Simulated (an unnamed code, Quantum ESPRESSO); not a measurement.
# Re(0001), 4 layers, one monolayer of Se on hcp sites: vacuum level and surface dipole, part 2 of 6

Aim: the work function of each face of Re(0001), 4 layers, one monolayer of Se on hcp sites, and how it moves with functional, pseudopotentials and boundary condition.

Quantum ESPRESSO 7.5; plane-wave DFT, PBE, GBRV ultrasoft pseudopotentials; geometry and cross-check by the unnamed code with PAW datasets.

So far. Step 2 (Relaxation with the unnamed code): The relaxation lowers the energy by 30 meV an atom. Held were the atoms numbered 1 and 2; the forces quoted are those on the free ones.

### 3. Ground state

A dipole correction (tefield, dipfield, eamp = 0) lets each face keep its own vacuum level; its ramp sits in the vacuum at emaxpos, and symmetry is switched off.

Level of this step: plane-wave DFT, PBE, GBRV ultrasoft pseudopotentials (Quantum ESPRESSO 7.5).

scf.in reads:

```
&control
  prefix = 'scf'
  outdir = './out'
  pseudo_dir = './pseudo'
  calculation = 'scf'
  tprnfor = .true.
  tefield = .true.
  dipfield = .true.
/
&system
  ibrav = 0
  nat = 5
  ntyp = 2
  ecutwfc = 40
  ecutrho = 200
  occupations = 'smearing'
  smearing = 'mv'
  degauss = 0.02
  edir = 3
  emaxpos = 0.97
  eopreg = 0.04
  eamp = 0.0
/
&electrons
  conv_thr = 1e-07
  mixing_beta = 0.4
  electron_maxstep = 120
  mixing_mode = 'local-TF'
/
ATOMIC_SPECIES
  Re  186.2070  re_pbe_v1.2.uspp.F.UPF
  Se  78.9710  se_pbe_v1.uspp.F.UPF
CELL_PARAMETERS angstrom
  2.75999999997399 0.00000000000000 0.00000000000000
  1.37999999998699 2.39023011442253 0.00000000000000
  0.00000000000000 0.00000000000000 25.68610000000000
ATOMIC_POSITIONS crystal
  Re  0.666666666667 0.666666666667 0.323131966300
  Re  -0.000000000000 -0.000000000000 0.409898739000
  Re  0.666666666667 0.666666666667 0.498551406916
  Re  -0.000000000000 -0.000000000000 0.584480849141
  Se  0.666666666667 0.666666666667 0.660777300366
K_POINTS automatic
  12 12 1 0 0 0
```

Run with:

```console
$ OMP_NUM_THREADS=1 mpirun -n 4 pw.x -nk 4 -in scf.in > scf.out
```

The log of the run:

```text
Program PWSCF v.7.5 starts
[citation notice left out]

     Parallel version (MPI & OpenMP), running on       4 processor cores
     Number of MPI processes:                 4
     Threads/MPI process:                     1

     MPI processes distributed on     1 nodes
[...]
Current dimensions of program PWSCF are:
     Max number of different atomic species (ntypx) = 10
     Max number of k-points (npk) =  40000
     Max angular momentum in pseudopotentials (lmaxx) =  4
     Presently no symmetry can be used with electric field

     K-points division:     npool     =       4
     Subspace diagonalization in iterative solution of the eigenvalue problem:
     a serial algorithm will be used

     G-vector sticks info
     --------------------
     sticks:   dense  smooth     PW     G-vecs:    dense   smooth      PW
     Sum         379     301    109                54729    39195    7951

     Using Slab Decomposition

     bravais-lattice index     =            0
     lattice parameter (alat)  =       5.2156  a.u.
     unit-cell volume          =    1143.5195 (a.u.)^3
     number of atoms/cell      =            5
     number of atomic types    =            2
     number of electrons       =        66.00
     number of Kohn-Sham states=           40
     kinetic-energy cutoff     =      40.0000  Ry
     charge density cutoff     =     200.0000  Ry
     scf convergence threshold =      1.0E-07
     mixing beta               =       0.4000
     number of iterations used =            8  local-TF  mixing
     Exchange-correlation= SLA  PW   PBE  PBE
                           (   1   4   3   4   0   0   0)

     celldm(1)=   5.215644  celldm(2)=   0.000000  celldm(3)=   0.000000
     celldm(4)=   0.000000  celldm(5)=   0.000000  celldm(6)=   0.000000

     crystal axes: (cart. coord. in units of alat)
               a(1) = (   1.000000   0.000000   0.000000 )
               a(2) = (   0.500000   0.866025   0.000000 )
               a(3) = (   0.000000   0.000000   9.306558 )

     reciprocal axes: (cart. coord. in units 2 pi/alat)
               b(1) = (  1.000000 -0.577350  0.000000 )
               b(2) = (  0.000000  1.154701  0.000000 )
               b(3) = (  0.000000  0.000000  0.107451 )

     PseudoPot. # 1 for Re read from file:
     ./pseudo/re_pbe_v1.2.uspp.F.UPF
     Pseudo is Ultrasoft + core correction, Zval = 15.0
     Generated by new atomic code, or converted to UPF format
     Using radial grid of  981 points,  8 beta functions with:
                l(1) =   0
                l(2) =   0
                l(3) =   1
                l(4) =   1
                l(5) =   2
                l(6) =   2
                l(7) =   3
                l(8) =   3
     Q(r) pseudized with  8 coefficients,  rinner =    1.150   1.150   1.150
                                                       1.150   1.150   1.150
                                                       1.150

     PseudoPot. # 2 for Se read from file:
     ./pseudo/se_pbe_v1.uspp.F.UPF
     Pseudo is Ultrasoft + core correction, Zval =  6.0
     Generated by new atomic code, or converted to UPF format
     Using radial grid of  877 points,  6 beta functions with:
                l(1) =   0
                l(2) =   0
                l(3) =   1
                l(4) =   1
                l(5) =   2
                l(6) =   2
     Q(r) pseudized with  8 coefficients,  rinner =    1.300   1.300   1.300
                                                       1.300   1.300

     atomic species   valence    mass     pseudopotential
     Re               15.00   186.20700     Re( 1.00)
     Se                6.00    78.97100     Se( 1.00)

     No symmetry found

   Cartesian axes

     site n.     atom                  positions (alat units)
         1        Re     tau(   1) = (   1.0000000   0.5773503   3.0072464  )
         2        Re     tau(   2) = (   0.0000000   0.0000000   3.8147464  )
         3        Re     tau(   3) = (   1.0000000   0.5773503   4.6397976  )
         4        Re     tau(   4) = (   0.0000000   0.0000000   5.4395049  )
         5        Se     tau(   5) = (   1.0000000   0.5773503   6.1495623  )

     number of k points=    74  Marzari-Vanderbilt smearing, width (Ry)=  0.0200
                       cart. coord. in units 2pi/alat
        k(    1) = (   0.0000000   0.0000000   0.0000000), wk =   0.0138889
        k(    2) = (   0.0000000   0.0962250   0.0000000), wk =   0.0277778
        k(    3) = (   0.0000000   0.1924501   0.0000000), wk =   0.0277778
        k(    4) = (   0.0000000   0.2886751   0.0000000), wk =   0.0277778
        k(    5) = (   0.0000000   0.3849002   0.0000000), wk =   0.0277778
        k(    6) = (   0.0000000   0.4811252   0.0000000), wk =   0.0277778
        k(    7) = (   0.0000000  -0.5773503   0.0000000), wk =   0.0138889
        k(    8) = (   0.0833333  -0.0481125   0.0000000), wk =   0.0277778
        k(    9) = (   0.0833333   0.0481125   0.0000000), wk =   0.0277778
        k(   10) = (   0.0833333   0.1443376   0.0000000), wk =   0.0277778
[...]
k(   74) = (  -0.5000000  -0.2886751   0.0000000), wk =   0.0138889

     Dense  grid:    54729 G-vectors     FFT dimensions: (  24,  24, 225)

     Smooth grid:    39195 G-vectors     FFT dimensions: (  24,  24, 200)

     Initial potential from superposition of free atoms

     starting charge      63.9998, renormalised to      66.0000

     negative rho (up, down):  5.191E-01 0.000E+00

     Adding external electric field

     Computed dipole along edir(3) :
        Dipole               -1.8813 Ry au,         -4.7818 Debye
        Dipole field         -0.0207 Ry au,

        Potential amp.        1.9267 Ry
        Total length         46.5981 bohr

     Starting wfcs are   56 randomized atomic wfcs

     Self-consistent Calculation

     iteration #  1     ecut=    40.00 Ry     beta= 0.40
     Davidson diagonalization with overlap
     ethr =  1.00E-02,  avg # of iterations =  9.2

     negative rho (up, down):  5.968E-01 0.000E+00

     Adding external electric field

     Computed dipole along edir(3) :
        Dipole                2.1810 Ry au,          5.5435 Debye
        Dipole field          0.0240 Ry au,

        Potential amp.       -2.2336 Ry
        Total length         46.5981 bohr

[...]
total energy              =    -806.09980995 Ry
     estimated scf accuracy    <       0.09798305 Ry

[...]
iteration # 23     ecut=    40.00 Ry     beta= 0.40
[...]
negative rho (up, down):  5.286E-01 0.000E+00

[...]
Dipole                0.1247 Ry au,          0.3169 Debye
[...]
total energy              =    -806.09616636 Ry
     estimated scf accuracy    <       0.00028357 Ry

     iteration # 24     ecut=    40.00 Ry     beta= 0.40
[...]
c_bands:  1 eigenvalues not converged
[...]
negative rho (up, down):  5.285E-01 0.000E+00

[...]
Dipole                0.1223 Ry au,          0.3109 Debye
[...]
total energy              =    -806.09617465 Ry
     estimated scf accuracy    <       0.00015457 Ry

     iteration # 25     ecut=    40.00 Ry     beta= 0.40
[...]
negative rho (up, down):  5.286E-01 0.000E+00

[...]
Dipole                0.1201 Ry au,          0.3054 Debye
[...]
total energy              =    -806.09617399 Ry
     estimated scf accuracy    <       0.00010600 Ry

     iteration # 26     ecut=    40.00 Ry     beta= 0.40
[...]
negative rho (up, down):  5.285E-01 0.000E+00

[...]
Dipole                0.1192 Ry au,          0.3031 Debye
[...]
total energy              =    -806.09617481 Ry
     estimated scf accuracy    <       0.00000848 Ry

     iteration # 27     ecut=    40.00 Ry     beta= 0.40
[...]
negative rho (up, down):  5.285E-01 0.000E+00

[...]
Dipole                0.1191 Ry au,          0.3027 Debye
[...]
total energy              =    -806.09617734 Ry
     estimated scf accuracy    <       0.00000100 Ry

     iteration # 28     ecut=    40.00 Ry     beta= 0.40
[...]
negative rho (up, down):  5.285E-01 0.000E+00

[...]
Dipole                0.1188 Ry au,          0.3020 Debye
[...]
total energy              =    -806.09617754 Ry
     estimated scf accuracy    <       0.00000013 Ry

     iteration # 29     ecut=    40.00 Ry     beta= 0.40
[...]
negative rho (up, down):  5.285E-01 0.000E+00

[...]
Dipole                0.1188 Ry au,          0.3019 Debye
[...]
total energy              =    -806.09617755 Ry
     estimated scf accuracy    <       0.00000016 Ry

     iteration # 30     ecut=    40.00 Ry     beta= 0.40
[...]
negative rho (up, down):  5.285E-01 0.000E+00

[...]
Dipole                0.1187 Ry au,          0.3016 Debye
[...]
End of self-consistent calculation

          k = 0.0000 0.0000 0.0000 (  4813 PWs)   bands (ev):

   -72.9060 -72.6374 -72.5765 -72.5184 -35.1669 -34.8186 -34.4165 -34.3057
   -34.3057 -34.0338 -34.0109 -34.0109 -33.9292 -33.9292 -33.8245 -33.8245
   -10.4291  -2.2460  -1.3008  -0.0127   0.7732   2.3517   5.0090   5.1409
     5.1409   5.3516   5.6226   5.6226   5.7556   5.9481   5.9481   6.3895
     6.3895   7.5151   7.5654   7.5654   8.6886   8.6886   9.8546   9.8546

          k = 0.0000 0.0962 0.0000 (  4881 PWs)   bands (ev):

   -72.9007 -72.6322 -72.5711 -72.5146 -35.1486 -34.8067 -34.4418 -34.3508
   -34.3216 -34.0786 -34.0421 -34.0269 -33.9748 -33.9438 -33.8802 -33.8368
   -10.2668  -1.9725  -1.0429   0.2457   1.0566   2.4490   4.6885   4.8658
     5.1872   5.3606   5.3663   5.7378   5.7549   5.8296   6.1707   6.3200
     6.5907   7.0452   7.3836   7.3914   8.5667   8.6372   9.8060   9.9585

          k = 0.0000 0.1925 0.0000 (  4905 PWs)   bands (ev):

   -72.8863 -72.6178 -72.5561 -72.5043 -35.0995 -34.7788 -34.5777 -34.4170
   -34.3647 -34.2279 -34.1450 -34.0725 -34.0702 -33.9876 -33.9832 -33.8703
    -9.7880  -1.2160  -0.3560   0.8805   1.7786   2.6380   3.8649   4.4544
     4.6004   4.9134   5.2249   5.4997   5.9668   6.1018   6.2683   6.3900
     6.7318   6.8835   7.1402   7.4772   8.3545   8.3879   9.3336   9.6627

          k = 0.0000 0.2887 0.0000 (  4893 PWs)   bands (ev):

   -72.8665 -72.5983 -72.5350 -72.4907 -35.0401 -34.8311 -34.7176 -34.5377
   -34.4229 -34.4071 -34.3026 -34.2056 -34.1286 -34.0378 -34.0361 -33.9161
    -9.0192  -0.2041   0.4510   1.3333   2.3097   2.4517   3.2490   3.7735
     4.1594   4.4269   4.8896   5.2898   5.8782   5.9565   6.0602   6.6054
     7.1536   7.4094   7.8263   8.0000   8.3845   8.7615   9.3115   9.6042

          k = 0.0000 0.3849 0.0000 (  4907 PWs)   bands (ev):

   -72.8467 -72.5787 -72.5128 -72.4781 -35.0628 -34.9888 -34.7412 -34.7169
   -34.5538 -34.4805 -34.4322 -34.2510 -34.1862 -34.0883 -34.0828 -33.9621
    -8.0216   0.1583   0.8788   1.1932   1.7560   2.1951   2.8619   3.1388
     3.6497   4.2705   5.4928   5.5062   5.7353   5.9940   6.5322   6.7283
     7.6622   8.0178   8.8042   8.9395   9.4802   9.8043   9.8246  10.1311

          k = 0.0000 0.4811 0.0000 (  4913 PWs)   bands (ev):

   -72.8321 -72.5643 -72.4951 -72.4702 -35.2114 -35.0387 -34.8596 -34.7657
   -34.6639 -34.5222 -34.4334 -34.2634 -34.2279 -34.1284 -34.1261 -33.9958
    -6.9702  -1.1025   0.9359   1.2321   1.4433   1.9746   2.5220   3.0004
     3.3397   4.3659   5.1664   5.7114   6.3067   6.3412   6.6367   7.7550
     8.0724   9.0083   9.5112   9.9515  10.5199  10.8910  10.9587  10.9705

[...]
the Fermi energy is     7.3667 ev

!    total energy              =    -806.09617754 Ry
     estimated scf accuracy    <          1.6E-09 Ry
     smearing contrib. (-TS)   =       0.00139422 Ry
     internal energy E=F+TS    =    -806.09757176 Ry

     The total energy is F=E-TS. E is the sum of the following terms:
     one-electron contribution =   -7151.12408054 Ry
     hartree contribution      =    3582.02107879 Ry
     xc contribution           =    -240.18118081 Ry
     ewald contribution        =    3003.18645608 Ry
     electric field correction =       0.00015472 Ry

     convergence has been achieved in  30 iterations

     negative rho (up, down):  5.285E-01 0.000E+00

     Forces acting on atoms (cartesian axes, Ry/au):

     atom    1 type  1   force =     0.00000026    0.00000047    0.03385815
     atom    2 type  1   force =    -0.00000050   -0.00000044   -0.03500191
     atom    3 type  1   force =     0.00000003   -0.00000208    0.00038308
     atom    4 type  1   force =     0.00000000    0.00000240    0.00030356
     atom    5 type  2   force =     0.00000021   -0.00000036    0.00045712

     Total force =     0.048703     Total SCF correction =     0.000235

[...]
=------------------------------------------------------------------------------=
   JOB DONE.
=------------------------------------------------------------------------------=
[key lines of the parts left out:]
Dipole field          0.0013 Ry au,
```

Hardware: 4 MPI ranks of Arm Neoverse V1, shared host.

Read from the output:

```
free energy             : -10967.4972 eV
Fermi energy            : 7.367 eV
dipole along the normal : 0.06279 e·Å
```

The run needed 30 iterations to bring the estimated error under 1e-07 Ry; the largest force on any atom, held or free, is 0.90 eV/Å.

### 4. Potential by pp.x

plot_num = 11 writes the bare and Hartree potential. It leaves out exchange and correlation, which fade slowly, so it flattens close to the surface.

pot.in reads:

```
&inputpp
  prefix = 'scf'
  outdir = './out'
  filplot = 'pot.dat'
  plot_num = 11
/
```

Run with:

```console
$ OMP_NUM_THREADS=1 mpirun -n 4 pp.x -in pot.in > pot.out
```

The log of the run:

```text
[banner, memory and clock lines left out]
Program POST-PROC v.7.5 starts

          URL

     ./out/scf.save/

     IMPORTANT: XC functional enforced from input :
     Exchange-correlation= PBE
                           (   1   4   3   4   0   0   0)
     Any further DFT definition will be discarded
     Please, verify this is what you really want

     negative rho (up, down):  5.285E-01 0.000E+00

     Adding external electric field

     Computed dipole along edir(3) :
        Dipole                0.1187 Ry au,          0.3016 Debye
        Dipole field          0.0013 Ry au,

        Potential amp.       -0.1215 Ry
        Total length         46.5981 bohr

     Calling punch_plot, plot_num =  11

     Adding external electric field

     Computed dipole along edir(3) :
        Dipole                0.1187 Ry au,          0.3016 Debye
        Dipole field          0.0013 Ry au,

        Potential amp.       -0.1215 Ry
        Total length         46.5981 bohr

     Writing data to file  pot.dat
     Message from routine chdens:
     namelist plot not found or invalid, exiting
```

Numbers from this step:

- work function of the upper face: 3.422 eV
- slope of the potential above: 8.57e-5 eV/Å
- upper vacuum line continued to the top atoms, over the Fermi level: 3.422 eV
- work function of the lower face: 5.144 eV
- slope of the potential below: -2.89e-4 eV/Å
- lower vacuum line continued to the bottom atoms, over the Fermi level: 5.143 eV

The potential energy, planar mean oscillates, so the rows of the table below give means over windows of 2.28 Å about each position, cut where the curve ends. Its maxima inside the range that stand out by 2 % of the span (Å: eV): 9.4: -2.21, 11.6: -1.78, 13.9: -2.63, 16.1: -5.50. Its minima: 8.4: -14.4, 10.4: -14.7, 12.9: -14.7, 15.2: -15.2, 17.0: -26.3.

Electrostatic potential energy of an electron, with the sawtooth; zero at the Fermi level. The potential energy, planar mean by z; means over each step:

```tsv
z (Å)	potential energy, planar mean (eV)
1.14	5.12
3.42	5.14
5.70	4.80
7.98	-8.52
10.26	-9.70
12.54	-9.64
14.82	-10.4
17.10	-12.2
19.38	3.18
21.66	3.42
23.94	3.43
```

Electrostatic potential energy in the ca plane at fractional y = 0.667, with atoms of Re and Se within 0.2 Å of it. With pseudopotentials it is smooth inside the atoms' cores, unlike the true potential.

Values in eV, 5 rows by 16 columns, each cell a mean:
```
-31 -11  -5  -3 -25 -25  -4  -6 -23 -35   0   3   3   3   3   3
-16 -16   0  -2 -22 -22  -2  -2 -32 -45  -2   3   3   3   3   3
-30 -10  -6  -3 -24 -24  -4  -7 -22 -33   0   3   3   3   3   3
 -8  -3 -20  -8  -5  -6 -10 -19  -5  -5   2   3   3   3   3   3
 -9  -3 -20  -8  -6  -6 -10 -19  -5  -5   2   3   3   3   3   3
```
Columns run along c (16.0 Å, from fractional 0.31 to 0.93 of the cell; values clipped at the 3rd and 97th percentile), rows up along a (2.8 Å). Atoms in or near the plane, at fractional coordinates: Re at (0.32, 0.67), Re at (0.50, 0.67), Se at (0.66, 0.67).

The vacuum is flat to 0.3 meV/Å, so its level is well defined. Inside the slab the curve depends on the local part of the pseudopotentials; only the vacuum level has a meaning of its own.

### 5. Valence density

plot_num = 0 writes the valence density.

rho.in reads:

```
&inputpp
  prefix = 'scf'
  outdir = './out'
  filplot = 'rho.dat'
  plot_num = 0
/
```

Run with:

```console
$ OMP_NUM_THREADS=1 mpirun -n 4 pp.x -in rho.in > rho.out
```

The log of the run:

```text
[banner, memory and clock lines left out]
Program POST-PROC v.7.5 starts

          URL

     ./out/scf.save/

     IMPORTANT: XC functional enforced from input :
     Exchange-correlation= PBE
                           (   1   4   3   4   0   0   0)
     Any further DFT definition will be discarded
     Please, verify this is what you really want

     negative rho (up, down):  5.285E-01 0.000E+00

     Adding external electric field

     Computed dipole along edir(3) :
        Dipole                0.1187 Ry au,          0.3016 Debye
        Dipole field          0.0013 Ry au,

        Potential amp.       -0.1215 Ry
        Total length         46.5981 bohr

     Calling punch_plot, plot_num =   0
     Writing data to file  rho.dat
     Message from routine chdens:
     namelist plot not found or invalid, exiting
```

Read from the output:

- electrons by integration: 66.00 e

The valence density, planar mean oscillates, so the rows of the table below give means over windows of 2.28 Å about each position, cut where the curve ends. Its maxima inside the range that stand out by 2 % of the span (Å: e/Å³): 8.1: 1.67, 8.6: 1.66, 10.3: 1.66, 10.7: 1.67, 12.6: 1.67, 13.0: 1.67, 14.8: 1.67, 15.2: 1.67, 17.0: 0.529. Its minima: 8.3: 1.59, 9.5: 0.389, 10.5: 1.58, 11.6: 0.358, 12.8: 1.58, 13.9: 0.393, 15.1: 1.61, 16.1: 0.450.

Mean over planes. Valence density, planar mean against z; means over each step:

```tsv
z (Å)	valence density, planar mean (e/Å³)
3.42	4.0e-5
5.70	0.0120
7.98	0.931
10.26	1.01
12.54	1.00
14.82	1.02
17.10	0.405
19.38	0.0123
21.66	1.5e-5
```

Valence density in the ca plane at fractional y = 0.667, with atoms of Re and Se within 0.2 Å of it. It is the smooth field of the valence electrons, not physical close to the nuclei.

Values in e/Å³, 5 rows by 16 columns, each cell a mean:
```
4.1 0.9 0.5 0.4 2.7 2.7 0.4 0.5 0.6 0.7 0.2 0.0 0.0 0.0 0.0 0.0
3.3 1.5 0.3 0.4 2.8 2.9 0.4 0.4 0.6 1.0 0.2 0.0 0.0 0.0 0.0 0.0
3.9 0.8 0.5 0.4 2.5 2.6 0.4 0.5 0.6 0.6 0.2 0.0 0.0 0.0 0.0 0.0
0.6 0.4 1.1 0.6 0.5 0.5 0.6 1.1 0.4 0.4 0.1 0.0 0.0 0.0 0.0 0.0
0.6 0.4 1.1 0.6 0.5 0.5 0.6 1.1 0.4 0.4 0.1 0.0 0.0 0.0 0.0 0.0
```
Columns run along c (16.0 Å, from fractional 0.31 to 0.93 of the cell), rows up along a (2.8 Å). Atoms in or near the plane, at fractional coordinates: Re at (0.32, 0.67), Re at (0.50, 0.67), Se at (0.66, 0.67).

The density integrates to 66.000 electrons, as the 66 of the input ask.

(Part 2 of 6 ends here.)

[Logs are printed without paths, hosts, clocks, repeated set-up lines and the standing remarks that a program may print on its own settings, such as how far it seeks lower states.]

[Hosts, paths, dates, database ids (printed as entryN), source tags and the programs' standing remarks are cut or masked in the printed files.]

[Maps of the electrostatic potential energy from the unnamed code leave out the sawtooth potential of an applied field or a dipole correction, so their vacuum need not be flat; planar profiles and work functions include it.]
